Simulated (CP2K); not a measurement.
## Inner-shell spectrum of 2-chloropyrimidine

Aim: the absorption lines of gas-phase 2-chloropyrimidine (Cl L₂,₃ edge), atom by atom, and how they depend on functional, basis and the core-level correction.

Calculated with CP2K 2026.2; linear-response TDDFT with core-valence separation, all-electron GAPW.

This is a report of a sequence of runs, with most program output left out.

## (1) The structure

Bond lengths: Cl1–C2 1.706 Å, C2–N3 1.341 Å, N3–C4 1.345 Å, C4–C5 1.377 Å, C5–C6 1.377 Å, C2–N7 1.341 Å, C6–N7 1.345 Å, C4–H8 1.087 Å, C5–H9 1.081 Å, C6–H10 1.087 Å. Angles: Cl1–C2–N3 116.5°, Cl1–C2–N7 116.5°, N3–C2–N7 127.0°, C2–N3–C4 115.1°, N3–C4–C5 123.5°, N3–C4–H8 115.3°, C5–C4–H8 121.2°, C4–C5–C6 115.8°, C4–C5–H9 122.1°, C6–C5–H9 122.1°, C5–C6–N7 123.5°, C5–C6–H10 121.1°, N7–C6–H10 115.3°, C2–N7–C6 115.1°.

## (2) Relaxing the start structure

The start structure is a rough guess, built from the bonding pattern.

run.inp

```
&GLOBAL
  PROJECT mol
  RUN_TYPE GEO_OPT
  PRINT_LEVEL LOW
  PREFERRED_DIAG_LIBRARY SCALAPACK
&END GLOBAL
&MOTION
  &GEO_OPT
    OPTIMIZER BFGS
    MAX_ITER 60
    MAX_FORCE 6.0E-4
    MAX_DR 6.0E-3
    RMS_DR 3.0E-3
  &END GEO_OPT
&END MOTION
&FORCE_EVAL
  &DFT
    BASIS_SET_FILE_NAME BASIS_MOLOPT_UZH
    POTENTIAL_FILE_NAME POTENTIAL_UZH
    CHARGE 0
    &MGRID
      CUTOFF 320
      REL_CUTOFF 40
    &END MGRID
    &SCF
      EPS_SCF 1.0E-6
      MAX_SCF 60
    &END SCF
    &XC
      &XC_FUNCTIONAL PBE
      &END XC_FUNCTIONAL
    &END XC
  &END DFT
  &SUBSYS
    &CELL
      ABC 13 13 13
      PERIODIC XYZ
    &END CELL
    &TOPOLOGY
      &CENTER_COORDINATES
      &END CENTER_COORDINATES
    &END TOPOLOGY
    &COORD
      Cl    3.158600   -0.302800   -0.005900
      C     1.460000   -0.140000   -0.002700
      N     0.976900    1.083200    0.259100
      C    -0.364300    1.179000    0.254400
      C    -1.201900    0.115200    0.002300
      C    -0.582600   -1.088200   -0.252600
      N     0.752400   -1.249000   -0.262400
      H    -0.760400    2.168400    0.466100
      H    -2.278400    0.218400    0.004300
      H    -1.160300   -1.984200   -0.462500
    &END COORD
    &KIND Cl
      BASIS_SET TZV2P-MOLOPT-PBE-GTH-q7
      POTENTIAL GTH-PBE-q7
    &END KIND
    &KIND C
      BASIS_SET TZV2P-MOLOPT-PBE-GTH-q4
      POTENTIAL GTH-PBE-q4
    &END KIND
    &KIND N
      BASIS_SET TZV2P-MOLOPT-PBE-GTH-q5
      POTENTIAL GTH-PBE-q5
    &END KIND
    &KIND H
      BASIS_SET TZV2P-MOLOPT-PBE-GTH-q1
      POTENTIAL GTH-PBE-q1
    &END KIND
  &END SUBSYS
&END FORCE_EVAL
```

On the command line:

```
> OMP_NUM_THREADS=2 cp2k.psmp -i run.inp -o run.out
```

Elapsed: 3.3 min, on 2 threads of Arm Neoverse N1, shared host; peak memory 1.2 GiB; 5.6 min of CPU time.

The optimisation converged. Bond lengths (Å): Cl1–C2 1.743, C2–N3 1.336, C2–N7 1.336, N3–C4 1.345, C4–C5 1.395, C5–C6 1.395, C6–N7 1.344, C–H 1.088 to 1.093.

## (3) Cl L₂,₃ edge, PBEh(45%), aug-pc-1

One atom of each bonding pattern is excited: Cl1 (bonded to C).

run.inp

```
&GLOBAL
  PROJECT mol
  RUN_TYPE ENERGY
  PRINT_LEVEL LOW
  PREFERRED_DIAG_LIBRARY SCALAPACK
&END GLOBAL
&FORCE_EVAL
  &DFT
    BASIS_SET_FILE_NAME EMSL_BASIS_SETS
    POTENTIAL_FILE_NAME POTENTIAL
    AUTO_BASIS RI_XAS MEDIUM
    CHARGE 0
    &MGRID
      CUTOFF 300
      REL_CUTOFF 50
      NGRIDS 5
    &END MGRID
    &QS
      METHOD GAPW
    &END QS
    &POISSON
      PERIODIC NONE
      PSOLVER WAVELET
    &END POISSON
    &SCF
      SCF_GUESS ATOMIC
      EPS_SCF 1.0E-07
      MAX_SCF 60
    &END SCF
    &RELATIVISTIC
      METHOD ZORA
      ZORA_TYPE MP
      TRANSFORMATION ATOM
    &END RELATIVISTIC
    &XC
      &XC_FUNCTIONAL
        &HYB_GGA_XC_PBEH
          _BETA 0.45
        &END HYB_GGA_XC_PBEH
      &END XC_FUNCTIONAL
      &HF
        FRACTION 0.45
        &MEMORY
          MAX_MEMORY 4800
        &END MEMORY
      &END HF
    &END XC
    &XAS_TDP
      &DONOR_STATES
        DEFINE_EXCITED BY_INDEX
        ATOM_LIST 1
        STATE_TYPES 2p
        N_SEARCH 11
        LOCALIZE
      &END DONOR_STATES
      TAMM_DANCOFF T
      N_EXCITED 16
      EXCITATIONS RCS_SINGLET
      EXCITATIONS RCS_TRIPLET
      SOC
      GRID Cl 150 200
      &KERNEL
        RI_REGION 3
        &XC_FUNCTIONAL
          &HYB_GGA_XC_PBEH
            _BETA 0.45
          &END HYB_GGA_XC_PBEH
        &END XC_FUNCTIONAL
        &EXACT_EXCHANGE
          FRACTION 0.45
        &END EXACT_EXCHANGE
      &END KERNEL
    &END XAS_TDP
    &LOCALIZE
    &END LOCALIZE
  &END DFT
  &SUBSYS
    &CELL
      ABC 14 14 14
      PERIODIC NONE
    &END CELL
    &TOPOLOGY
      &CENTER_COORDINATES
      &END CENTER_COORDINATES
    &END TOPOLOGY
    &COORD
      Cl    3.177180   -0.305062   -0.006850
      C     1.442186   -0.139438   -0.000620
      N     0.979435    1.085110    0.267022
      C    -0.360727    1.196982    0.262265
      C    -1.202594    0.115665    0.001528
      C    -0.583280   -1.106512   -0.259881
      N     0.753194   -1.252868   -0.266972
      H    -0.756555    2.193007    0.474225
      H    -2.285706    0.220764    0.001546
      H    -1.163132   -2.007648   -0.472264
    &END COORD
    &KIND Cl
      BASIS_SET aug-pc-1
      POTENTIAL ALL
    &END KIND
    &KIND C
      BASIS_SET aug-pc-1
      POTENTIAL ALL
    &END KIND
    &KIND N
      BASIS_SET aug-pc-1
      POTENTIAL ALL
    &END KIND
    &KIND H
      BASIS_SET aug-pc-1
      POTENTIAL ALL
    &END KIND
  &END SUBSYS
&END FORCE_EVAL
```

It took 2.3 min on 2 threads; peak memory 2.2 GiB.

192 basis functions. The leading line of an atom is its first one with 35 % of the strongest within 2.5 eV of its lowest line over the strength cut. The first lines with a strength over 0.0003, states within 0.01 eV together:

```csv
atom,energy (eV),states,"strength, one atom"
Cl1 (bonded to C),199.37,2,0.0074
,200.07,1,0.0003
,200.89,2,0.0050
,201.90,2,0.0007
,202.02,3,0.0004
,202.06,1,0.0014
,202.67,1,0.0005
```

Broadened with Gaussians of full width 0.5 eV, alike atoms added (oscillator strength per eV; rows of zeros left out):

```csv
E (eV),sum
199.00,0.003
199.25,0.012
199.50,0.012
199.75,0.003
200.00,0.002
200.25,0.001
200.50,0.002
200.75,0.008
201.00,0.008
201.25,0.002
201.50,0.001
201.75,0.003
202.00,0.005
202.25,0.003
202.50,0.001
202.75,0.001
203.00,0.001
203.25,0.002
203.50,0.004
203.75,0.003
204.00,0.002
204.25,0.002
204.50,0.002
204.75,0.001
205.00,0.001
205.25,0.001
205.50,0.001
205.75,0.001
```

## (4) GW2X correction, Cl L₂,₃ edge

Changed: GW2X switched on. The orbitals of the earlier run with this functional and basis are copied in, so most of the SCF is skipped.

run.inp: that of step 3 with these lines changed.

```diff
@@ -25,3 +25,3 @@
     &SCF
-      SCF_GUESS ATOMIC
+      SCF_GUESS RESTART
       EPS_SCF 1.0E-07
@@ -72,2 +72,4 @@
       &END KERNEL
+      &GW2X
+      &END GW2X
     &END XAS_TDP
```

It took 46 s on 2 threads; peak memory 2.4 GiB.

The closing ENERGY line (-723.713 Ha) differs from the SCF total energy (-725.657 Ha); it is printed after the GW2X step and isn't used here.

The lowest line over the strength cut lies at 203.02 eV, against 199.37 eV (PBEh(45%), aug-pc-1).

Core ionisation energies at this level: Cl1 207.03/207.16/208.61 eV; the 2p½ level lies 1.51 eV above the 2p3/2 pair.

## (5) Another functional, Cl L₂,₃ edge

Changed: functional from PBEh(45%) to PBEh(60%).

run.inp: that of step 3 with these lines changed.

```diff
@@ -37,3 +37,3 @@
         &HYB_GGA_XC_PBEH
-          _BETA 0.45
+          _BETA 0.60
         &END HYB_GGA_XC_PBEH
@@ -41,3 +41,3 @@
       &HF
-        FRACTION 0.45
+        FRACTION 0.6
         &MEMORY
@@ -65,3 +65,3 @@
           &HYB_GGA_XC_PBEH
-            _BETA 0.45
+            _BETA 0.60
           &END HYB_GGA_XC_PBEH
@@ -69,3 +69,3 @@
         &EXACT_EXCHANGE
-          FRACTION 0.45
+          FRACTION 0.6
         &END EXACT_EXCHANGE
```

Wall time 2.4 min (2 threads); peak memory 2.2 GiB; 4.2 min of CPU time.

The lowest line over the strength cut lies at 202.38 eV, against 199.37 eV (PBEh(45%), aug-pc-1).

## (6) GW2X on another functional, Cl L₂,₃ edge

Changed: functional from PBEh(45%) to PBEh(60%) and GW2X switched on. The orbitals of the earlier run with this functional and basis are copied in, so most of the SCF is skipped.

run.inp: that of step 3 with these lines changed.

```diff
@@ -25,3 +25,3 @@
     &SCF
-      SCF_GUESS ATOMIC
+      SCF_GUESS RESTART
       EPS_SCF 1.0E-07
@@ -37,3 +37,3 @@
         &HYB_GGA_XC_PBEH
-          _BETA 0.45
+          _BETA 0.60
         &END HYB_GGA_XC_PBEH
@@ -41,3 +41,3 @@
       &HF
-        FRACTION 0.45
+        FRACTION 0.6
         &MEMORY
@@ -65,3 +65,3 @@
           &HYB_GGA_XC_PBEH
-            _BETA 0.45
+            _BETA 0.60
           &END HYB_GGA_XC_PBEH
@@ -69,5 +69,7 @@
         &EXACT_EXCHANGE
-          FRACTION 0.45
+          FRACTION 0.6
         &END EXACT_EXCHANGE
       &END KERNEL
+      &GW2X
+      &END GW2X
     &END XAS_TDP
```

Elapsed: 48 s, on 2 threads; peak memory 2.4 GiB.

The closing ENERGY line (-723.720 Ha) differs from the SCF total energy (-725.684 Ha); it is printed after the GW2X step and isn't used here.

The lowest line over the strength cut lies at 201.67 eV, against 199.37 eV (PBEh(45%), aug-pc-1).

Core ionisation energies at this level: Cl1 207.05/207.17/208.66 eV; the 2p½ level lies 1.55 eV above the 2p3/2 pair.

## (7) Another basis, Cl L₂,₃ edge

Changed: basis from aug-pc-1 to pc-1.

run.inp: that of step 3 with these lines changed.

```diff
@@ -98,3 +98,3 @@
     &KIND Cl
-      BASIS_SET aug-pc-1
+      BASIS_SET pc-1
       POTENTIAL ALL
@@ -102,3 +102,3 @@
     &KIND C
-      BASIS_SET aug-pc-1
+      BASIS_SET pc-1
       POTENTIAL ALL
@@ -106,3 +106,3 @@
     &KIND N
-      BASIS_SET aug-pc-1
+      BASIS_SET pc-1
       POTENTIAL ALL
@@ -110,3 +110,3 @@
     &KIND H
-      BASIS_SET aug-pc-1
+      BASIS_SET pc-1
       POTENTIAL ALL
```

The job ended after 83 s (2 threads; peak memory 1.6 GiB).

The lowest line over the strength cut lies at 199.44 eV, against 199.37 eV (PBEh(45%), aug-pc-1).

```csv
atom,energy (eV),states,"strength, one atom"
Cl1 (bonded to C),199.44,2,0.0082
,200.95,2,0.0058
,205.29,4,0.0003
,207.05,1,0.0013
```

## (8) A changed run, Cl L₂,₃ edge

In this try the input is made faulty on purpose, to show what that does.

run.inp: that of step 3 with these lines changed.

```diff
@@ -13,3 +13,3 @@
     &MGRID
-      CUTOFF 300
+      CUTOFF 60
       REL_CUTOFF 50
```

It took 66 s on 2 threads; peak memory 1.4 GiB; 2 min of CPU time.

The input has a fault: the plane-wave cutoff is far too low. The lowest line over the strength cut lies at 211.36 eV, against 199.37 eV (PBEh(45%), aug-pc-1).

```csv
atom,energy (eV),states,"strength, one atom"
Cl1 (bonded to C),211.36,1,0.0004
,211.49,1,0.0024
,211.57,1,0.0012
,211.66,1,0.0027
```

## (9) The Cl L₂,₃ edge level by level

```csv
level,exact exchange (%),Cl1 (eV)
PBEh(45%),45,199.4
PBEh(60%),60,202.4
PBEh(45%) + GW2X,45,203.0
PBEh(60%) + GW2X,60,201.7
```

First maxima of the broadened partial spectra.

## (10) Summary of results

| Quantity | Value |
| --- | --- |
| Cl L₂,₃ edge, leading lines, PBEh(45%) + GW2X | Cl1 203.02 eV |

**Reading.** Lines are vertical, at one geometry, with no vibrational structure. GW2X ionisation energies and lines can be off by 1 to 2 eV either way, and a good line position may hide errors that cancel. Rydberg lines, and the discretised continuum above threshold, depend on the basis and the box.

[Logs are printed without paths, hosts, clocks, repeated set-up lines and the standing remarks that a program may print on its own settings, such as how far it seeks lower states.]

[Hosts, paths, dates, database ids (printed as entryN), source tags and the programs' standing remarks are cut or masked in the printed files.]
